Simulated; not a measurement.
# Electron–phonon scattering in Au-Pt-Au stack of (111) layers, part 2 of 4

The plan: relax Au-Pt-Au stack of (111) layers, check its phonons, and, if the lattice is stable, compute its Eliashberg function and ρ(T).

DFT PBEsol, scalar-relativistic, plane waves, PAW.

So far: The starting structure; Rough relaxation.

## 3. Relaxing cell and atoms

Lattice constant and positions set the bands and the force constants, so the cell is relaxed first.

input.yaml reads:

```yaml
crystal:
  lattice:
    - [2.7501187448, 0.0, 0.0]
    - [-1.3750593724, 2.3816726964, 0.0]
    - [0.0, 0.0, 32.8528545601]
  atoms:
    - { symbol: Au, position: [0.0, 0.0, 0.1631731435] }
    - { symbol: Pt, position: [0.3333333333, 0.6666666667, 0.2363026015] }
    - { symbol: Au, position: [0.6666666667, 0.3333333333, 0.3094320595] }
  periodic: [true, true, false]
kpoints:
  mp_grid: { grid: [12, 12, 1] }
hamiltonian:
  xc: pbesol
scf:
  occupations: { method: gaussian, width: 0.1 }
output:
  forces: true
  stress: true
  eigenvalues: true
  write_density: true
  write_potential: true
  elf: true
  volumetric_format: npy
relax:
  adjacent_minimum: "off"
  f_tol: 0.005
  max_steps: 80
  cell: { stress_2d_tol: 0.02 }
```

On the command line:

```sh
$ dft run input.yaml --threads 4 --pin off --max-ram 16384MiB --backend cpu --events-out ev --progress --plain --runs-dir out
```

Numbers of over 12 decimals in the logs are rounded to 6 here.

The program printed:

```text
[the first part of the log is left out]
  E_vpaw       = -1018.619143  (= ΣTr[D̂ρ^β])
  E_aug_tail   = 0.002931  (compensation charges beyond the density's cutoff)
  E_ewald      = 119626.714471
  E_core_change = 0.905939  (= ΣΔE_core)
  E_smearing   = -0.008125  (= −TS)
  E_closure    = -0.000000  (closes the sum)
  Σ components = -38397.119454   (vs F -38397.119454, Δ=0.00e0)
--- Forces (eV/Å), atoms counted from 1 ---
  atom   1  Au     0.00000000     0.00000000     0.00006053
  atom   2  Pt     0.00000000     0.00000000     0.00000000
  atom   3  Au     0.00000000    -0.00000000    -0.00006053
  max |Σ_I F_I| component: 4.63e-18 eV/Å
--- 2D stress c σ (N/m, compression-positive) ---
        0.000172       0.000000       0.000000
        0.000000       0.000172      -0.000000
        0.000000      -0.000000       0.000000
  P = ½ c Tr σ = 0.0002 N/m
--- Band table (eV; the first three rows and the last of 19) ---
[...]
° read free of the cell's end (the report's vacuum.weakly_bound_levels)
--- Relaxed structure (5 steps of the walk, 4 accepted, 1 SCFs on fresh bases) ---
[...]
cell:  # Å, volume = 214.7049 Å³
    - [2.747066, 0.0, 0]
    - [-1.373533, 2.379029, 0]
    - [0, 0, 32.8528545601]
  atoms:
    - { symbol: Au, position: [-4.537151761456102e-19, 0, 0.162660] }
    - { symbol: Pt, position: [0.333333, 0.666667, 0.2363026015] }
    - { symbol: Au, position: [0.666667, 0.333333, 0.309945] }
```

Wall time 17 s (4 threads of Arm Neoverse V2, shared host); peak memory 0.6 GiB; 65 s of CPU time.

Relaxation path:

| step | energy less that of the first step (eV) | largest force component (eV/Å) | volume (Å³) |
| --- | --- | --- | --- |
| 1 | 0.0000 | 0.0687 | 215.18 |
| 2 | 0.0013 | 0.1034 | 215.04 |
| 3 | -0.0011 | 0.0011 | 214.51 |
| 4 | -0.0011 | 0.0033 | 214.80 |
| 5 | -0.0012 | 0.0001 | 214.70 |
| 6 | -0.0011 | 0.0001 | 214.70 |

The log counts 1 steps on a newly chosen plane-wave basis, not all of them marked here; energy and pressure can jump at such steps. Relaxation step 2 was tried and not accepted.

| cell as run | before | after | change |
| --- | --- | --- | --- |
| a (Å) | 2.750 | 2.747 | -0.1 % |
| b (Å) | 2.750 | 2.747 | -0.1 % |

The atoms that moved most (Å, along periodic axes as changes of fractional coordinates times the final cell, across vacuum about the mean position):

| atom | dx | dy | dz | length |
| --- | --- | --- | --- | --- |
| Au1 | 0.000 | 0.000 | -0.017 | 0.017 |
| Au3 | 0.000 | 0.000 | 0.017 | 0.017 |

The relaxed structure:

```cif
data_structure
_symmetry_space_group_name_H-M 'P 1'
_symmetry_Int_Tables_number 1
_cell_length_a 2.7471
_cell_length_b 2.7471
_cell_length_c 32.8529
_cell_angle_alpha 90.000
_cell_angle_beta 90.000
_cell_angle_gamma 120.000
_cell_volume 214.70
loop_
_atom_site_label
_atom_site_type_symbol
_atom_site_fract_x
_atom_site_fract_y
_atom_site_fract_z
_atom_site_occupancy
Au1 Au 0.00000 0.00000 0.16266 1
Pt2 Pt 0.33333 0.66667 0.23630 1
Au3 Au 0.66667 0.33333 0.30995 1
```

ELF in the ca plane at fractional y = 0.000, with atoms of Au within 0.2 Å of it. It is the smooth field of the valence electrons, not physical close to the nuclei.

Ten even steps from '0' (0.00) to '9' (0.71), each cell a mean:
```
00000000012457997532333221223332100000000000
00000000012346776423333322233332110000000000
00000000001234444323454432345443210000000000
00000000001223332223565433456543210000000000
00000000001233333223555433355543210000000000
00000000012345665323344322344433210000000000
00000000012357887432333322233332100000000000
00000000012467997532333211223332100000000000
```
Columns run along c (16.0 Å, from fractional 0.00 to 0.49 of the cell), rows up along a (2.7 Å). Atoms in or near the plane, at fractional coordinates: Au at (0.16, 0.00).

Electrostatic potential energy in the ca plane at fractional y = 0.000, with atoms of Au within 0.2 Å of it. With pseudopotentials it is smooth inside the atoms' cores, unlike the true potential.

Ten even steps from '0' (-51 eV) to '9' (0 eV), each cell a mean:
```
99999999999950000589989999998999999999999999
99999999999973103799878899887899999999999999
99999999999997557898645789855689999999999999
99999999999999888998523788742479999999999999
99999999999998778998534788753589999999999999
99999999999985225898767899876789999999999999
99999999999961001689888999988899999999999999
99999999999850000489999999999999999999999999
```
Columns run along c (16.0 Å, from fractional 0.00 to 0.49 of the cell; values clipped at the 3rd and 97th percentile), rows up along a (2.7 Å). Atoms in or near the plane, at fractional coordinates: Au at (0.16, 0.00).

Valence density in the ca plane at fractional y = 0.000, with atoms of Au within 0.2 Å of it. It is the smooth field of the valence electrons, not physical close to the nuclei.

Ten steps, logarithmic in the rise over the least value, from '0' (0 e/Å³) to '9' (13 e/Å³), each cell a mean:
```
00000000000258998522222211122211000000000000
00000000000136776322333221233321000000000000
00000000000123443223454322345431000000000000
00000000000012232223565422356531000000000000
00000000000112333223455322355431000000000000
00000000000135665322344322234321000000000000
00000000000147897422232211223211000000000000
00000000000258998522222111122211000000000000
```
Columns run along c (16.0 Å, from fractional 0.00 to 0.49 of the cell), rows up along a (2.7 Å). Atoms in or near the plane, at fractional coordinates: Au at (0.16, 0.00).

The relaxation ends with a largest force component of 6.1e-5 eV/Å.

## 4. Relaxing tightly for phonons

No force is left; the cell is relaxed once more with another smearing and tight thresholds.

input.yaml reads:

```yaml
crystal:
  lattice:
    - [2.7470660351, 0.0, 0.0]
    - [-1.3735330175, 2.3790289722, 0.0]
    - [0.0, 0.0, 32.8528545601]
  atoms:
    - { symbol: Au, position: [0.0, 0.0, 0.1626599955] }
    - { symbol: Pt, position: [0.3333333333, 0.6666666667, 0.2363026015] }
    - { symbol: Au, position: [0.6666666667, 0.3333333333, 0.3099452075] }
  periodic: [true, true, false]
kpoints:
  mp_grid: { grid: [12, 12, 1] }
hamiltonian:
  xc: pbesol
scf:
  occupations: { method: methfessel_paxton, width: 0.2 }
output:
  forces: true
  stress: true
  eigenvalues: true
relax:
  adjacent_minimum: "off"
  f_tol: 0.001
  max_steps: 60
  cell: { stress_2d_tol: 0.002 }
```

The program printed:

```text
[the first part of the log is left out]
  E_vpaw       = -1018.626345  (= ΣTr[D̂ρ^β])
  E_aug_tail   = 0.002931  (compensation charges beyond the density's cutoff)
  E_ewald      = 119619.873194
  E_core_change = 0.905939  (= ΣΔE_core)
  E_smearing   = -0.001681  (= −TS)
  E_closure    = -0.000000  (closes the sum)
  Σ components = -38397.116137   (vs F -38397.116137, Δ=0.00e0)
[...]
--- 2D stress c σ (N/m, compression-positive) ---
       -0.000138      -0.000000       0.000000
       -0.000000      -0.000138       0.000000
        0.000000       0.000000      -0.000000
  P = ½ c Tr σ = -0.0001 N/m
--- Band table (eV; the first three rows and the last of 19) ---
[...]
° read free of the cell's end (the report's vacuum.weakly_bound_levels)
--- Relaxed structure (5 steps of the walk, 4 accepted, 1 SCFs on fresh bases) ---
[...]
cell:  # Å, volume = 214.7378 Å³
    - [2.747277, -2.886980921256784e-11, 0]
    - [-1.373638, 2.379212, 0]
    - [0, 0, 32.8528545601]
  atoms:
    - { symbol: Au, position: [0, 0, 0.162679] }
    - { symbol: Pt, position: [0.333333, 0.666667, 0.236303] }
    - { symbol: Au, position: [0.666667, 0.333333, 0.309926] }
```

Run time: 15 s. Hardware: 4 threads; peak memory 0.6 GiB.

Little changed from the start: no atom moved by 0.005 Å and no cell edge by 0.1 %.

## 5. Phonons by linear response: q 2×2×1, k 6×6×1

Before any scattering is computed, the phonons show whether the structure is a minimum.

input.yaml reads:

```yaml
crystal:
  lattice:
    - [2.7472768566, 0.0, 0.0]
    - [-1.3736384283, 2.379211549, 0.0]
    - [0.0, 0.0, 32.8528545601]
  atoms:
    - { symbol: Au, position: [0.0, 0.0, 0.1626794589] }
    - { symbol: Pt, position: [0.3333333333, 0.6666666667, 0.2363026015] }
    - { symbol: Au, position: [0.6666666667, 0.3333333333, 0.3099257441] }
  periodic: [true, true, false]
kpoints:
  mp_grid: { grid: [6, 6, 1] }
hamiltonian:
  xc: pbesol
scf:
  occupations: { method: methfessel_paxton, width: 0.2 }
output:
  eigenvalues: true
phonons:
  method: dfpt
  qmesh: [2, 2, 1]
  temperatures: { t_max: 1000, t_step: 50 }
  qpath:
    path:
      - [0.0, 0.0, 0.0]
      - [0.5, 0.0, 0.0]
      - [0.33333333, 0.33333333, 0.0]
      - [0.0, 0.0, 0.0]
    npoints: 10
```

The program printed:

```text
Warning: crystal.symmetry: narrowed to the stabiliser of the run's FFT grids — unitary ops 12 → 6. A phonons.method: dfpt run fills in the rows of the dynamical matrix that it does not solve by its symmetry operations, which is exact only for operations that map its FFT grids onto themselves: filled in by any other, the frequencies could depend on the order in which like atoms are typed, or, by more than the grids' own error, on where the crystal sits among the grids' points. Excluded: 6 operations. The run can therefore solve more perturbations, solve them on more k-points, or both, and cost more. [rest of the remark cut]
[...]
Crystal: 3 atoms, lattice volume = 214.738 Å³
Basis set: ecut = 420 eV, 4207 PW (Γ), exchange–correlation on 40×40×450 points (8 copies of the dense FFT grid, shifted against one another)
Bands: 34, of which v1, the nominal top of the filled ones, is band 28 counted from 1 (27 counted from 0)
Symmetry: 12 space group operations
k-points: 7 of 36 (irreducible under 6 space group operations, time reversal used)
[...]
SCF iter   1: F=—  HF=-38397.222370 eV  |F-HF|=—  |Δ(HF+E_count)|=         —  Δρ=3.39e-3  dr2=7.72e-2  ethr=1.77e-3  ⟨swp⟩=12.9  Hψ=1741  notcnv=0
[...]
SCF iter  14: F=-38397.219924 eV  HF=-38397.219924 eV  |F-HF|=5.09e-11  |Δ(HF+E_count)|=  8.00e-11  S|Δr|=    0.00e0  Δρ=4.10e-8  dr2=3.70e-12  ethr=1.00e-12  ⟨swp⟩=22.1  Hψ=2011  notcnv=0
SCF 1 converged in 14 iterations: F = -38397.219924 eV  dr2 = 3.70e-12
[...]
phonons: the bands overlap, so this run is a metal and interpolates without the dipole-dipole term. If the crystal is really an insulator or semiconductor, its LO-TO splitting is missing
NSCF: frozen V_eff on 7 k-points
WARN: eigensolver did not converge (k=1): 1 band(s) unlocked after 2 eigensolves, warm-restarted (20 sweeps on the last) at ethr=2.92e-12 eV (storage-precision floor; scheduled 1.00e-12 eV) (lowest unlocked band 33, counted from 0; max residual 8.72e-6 eV among the unlocked bands, 8.72e-6 eV over every band; other slots of this pass that fall short are told together in one closing line; warning suppressed until the next SCF loop or pass starts)
WARN: eigensolver did not converge in 5 slots of this pass, the one above among them; of largest residual over every band (k=3): 1 band(s) unlocked (lowest unlocked band 33, counted from 0; max residual 7.86e-5 eV among the unlocked bands, 7.86e-5 eV over every band); of lowest unlocked band (k=1): band 33
[...]
DFPT response loops at q = (0, 0, 0) (fractional): preconditioner auto → none (partly filled bands, converged f_vac=0.735); β = 0.50; Broyden in place of MSR1
[...]
SCF converged after 14 iterations
Stability not checked: this state was not tested for a lower state beside it, because cold or Methfessel-Paxton smearing, or corrected tetrahedra, fill the levels in a way that the test cannot read (fill_not_monotonic; see scf.lower_state_search)
Free energy (F): -38397.219924 eV
[...]
Internal energy: -38397.217678 eV  (E = F + TS)
E sigma→0 (E₀):  -38397.219363 eV
Entropy (-TS):   -0.002246 eV (-0.749 meV/atom)
Fermi energy:    -5.488076 eV
Step filling:    the computed levels leave a gap of 0.0919 eV = 0.5 smearing widths at the electron count; against every level under it full and every level over it empty, smearing changes F+E_penalty+E_count by -0.307 meV and its σ→0 estimate by +0.254 meV
[...]
--- Band table (eV; the first three rows and the last of 7) ---
  k-point 0: bands = [... 24 lower, -7.4749, -7.3279, -7.3279, -6.8172, -5.6107, -5.6107, -5.2202, -0.3716 (-0.3807°), ... 2 higher]
  k-point 1: bands = [... 24 lower, -8.0232, -7.7105, -7.0882, -6.4681, -5.6848, -5.4371, -2.8536, 0.2225 (0.2181°), ... 2 higher]
  k-point 2: bands = [... 24 lower, -7.2870, -6.7948, -6.3409, -5.8599, -5.5290, -3.8205, 0.0597, 1.9895 (1.9889°), ... 2 higher]
  k-point 6: bands = [... 24 lower, -6.8388, -6.8388, -5.8198, -0.7400, -0.7400, -0.2553, 1.1158, 1.4516, ... 2 higher]
  ° read free of the cell's end (the report's vacuum.weakly_bound_levels)
--- Phonons (Γ-DFPT): 6 representative perturbations + reference (Σ response iterations 28) ---
  ASR residual: 5.464e-5 → 0.000e0 eV/Å²; symmetrization residual: 2.060e-5 eV/Å²
  The last average, over the group as it would stand without the narrowing to the FFT grids, took up to 6.252e-6 eV/Å² of the zone centre's force constants
  ASR residual per site (eV/Å²): 2.80e-5 5.46e-5 4.04e-5
  Γ frequencies (cm⁻¹): 0.00 0.00 0.00 20.65 20.65 38.03 38.03 77.15 132.98
--- Phonons (arbitrary-q DFPT): 2 irreducible q on the 2×2×1 mesh ---
  q = [0.0000, 0.0000, 0.0000] (star 1, of the zone-centre solve; hermiticity 4.86e-6, symmetrization 1.79e-12, taken by the last average 7.37e-7): 0.00 0.00 0.00 20.65 20.65 38.03 38.03 77.15 132.98
  q = [0.0000, -0.5000, 0.0000] (star 3, 9 solved perturbations on 13 of 36 k-point pairs; hermiticity 1.03e-5, symmetrization 7.69e-6, taken by the last average 2.91e-6): 46.60 71.62 89.62 90.29 108.09 121.23 148.22 181.59 185.73
  sum rule: each row above includes the acoustic sum rule's correction from the zone centre's row sums; it moved no ω² by more than (0.28 cm⁻¹)²
  mesh force constants: q→R imaginary residual 1.32e-17; ASR residual 5.464e-5 → 0.000e0 eV/Å²; symmetrization residual 1.243e-14 eV/Å²
  interpolated dispersion: 31 rows × 9 modes
  density of states and harmonic sums: on the 26×26×1 q-mesh, interpolated from the force constants of a 2×2×1 supercell (no non-analytic term)
  largest difference from the sums on the solved wave vectors: F 1.03e-1 eV, S 1.65e-4 and C_V 6.20e-5 eV/K
  zero-point energy: 0.057361 eV/cell   skipped modes (ω ≤ 0): 6, of them read as no rigid motion or as one in doubt: 3 (2.663e-2 modes/cell left out, lowest -10.22 cm⁻¹)   left out of the sums: 3.45e-3 of the cell's modes: C_V's classical limit lies that fraction below 3 k_B per atom; for a crystal, a wire or a layer, F and S can be off by more, and a phonons.interpolated_qmesh denser along its periods is the remedy for the sampling
```

Wall time 45 s (4 threads); peak memory 0.88 GiB; 2.8 min of CPU time.

In the SCF lines HF is the Harris–Foulkes energy and dr2 the Hartree energy of the density residual, in eV; the loop may stop once dr2 is under the threshold and the program's other checks hold. Hψ counts applications of the Hamiltonian.

This step gave:

```yaml
zero_point_energy: 0.05736 eV/cell
share_of_imaginary_modes_in_the_plain_interpolation_between_solved_wavevectors: 0.003
highest_frequency_solved_or_plainly_interpolated: 185.7 cm⁻¹
```

Solved on the 2×2×1 mesh alone; all other wavevectors are interpolated. The phonon branches at the labelled points (cm⁻¹):

| point | branch 1 | branch 2 | branch 3 | branch 4 | branch 5 | branch 6 | branch 7 | branch 8 | branch 9 |
| --- | --- | --- | --- | --- | --- | --- | --- | --- | --- |
| Γ | 0 | 0 | 0 | 21 | 21 | 38 | 38 | 77 | 133 |
| halfway | 38 | 60 | 64 | 66 | 90 | 107 | 117 | 130 | 141 |
| M | 47 | 72 | 90 | 90 | 108 | 121 | 148 | 182 | 186 |
| halfway | 51 | 67 | 100 | 114 | 121 | 131 | 148 | 174 | 178 |
| K | 60 | 60 | 101 | 141 | 141 | 152 | 154 | 154 | 160 |
| halfway | 44 | 58 | 82 | 83 | 97 | 118 | 120 | 139 | 147 |
| Γ | 0 | 0 | 0 | 21 | 21 | 38 | 38 | 77 | 133 |

The phonon branches as a text plot (rows in cm⁻¹):

```
    182 |                 **********
    173 |               **        ****
    165 |             **             ****  *******
    157 |           **                  ***       **
    149 |           **    *******************       **
    141 |         **    **           *************  **
    133 |***********  **           *****   **     **  ***********
    124 |           **      *********        *******
    116 |         **********      **           ***  *****
    108 |       ****  *************               **  ***
    100 |           **          **********************
     92 |     ******      ******                  **     **
     84 |   ****      ****                          *****  **
     75 |***    **  **      ***                              ****
     67 |     **  **  ******   *******                *******
     59 |   **********               **********************
     51 |   **  **      ****  *******             **     ****
     43 | ******    ****    **                      **       ***
     34 |*****    **                                  ***  ******
     26 | ****  **                                       **  ***
     18 |***  **                                             ****
     10 |   **                                             **
      2 |*                                                      *
     -6 | **                                                 ***
         Γ                   M           K                      Γ
```

Among the solved wavevectors the lowest mode, translations apart, is 20.7 cm⁻¹, so these are real on this k mesh.

(Continued in part 3 of 4.)

[Logs are printed without paths, hosts, clocks, repeated set-up lines and the standing remarks that a program may print on its own settings, such as how far it seeks lower states.]

[Hosts, paths, dates, database ids (printed as entryN), source tags and the programs' standing remarks are cut or masked in the printed files.]
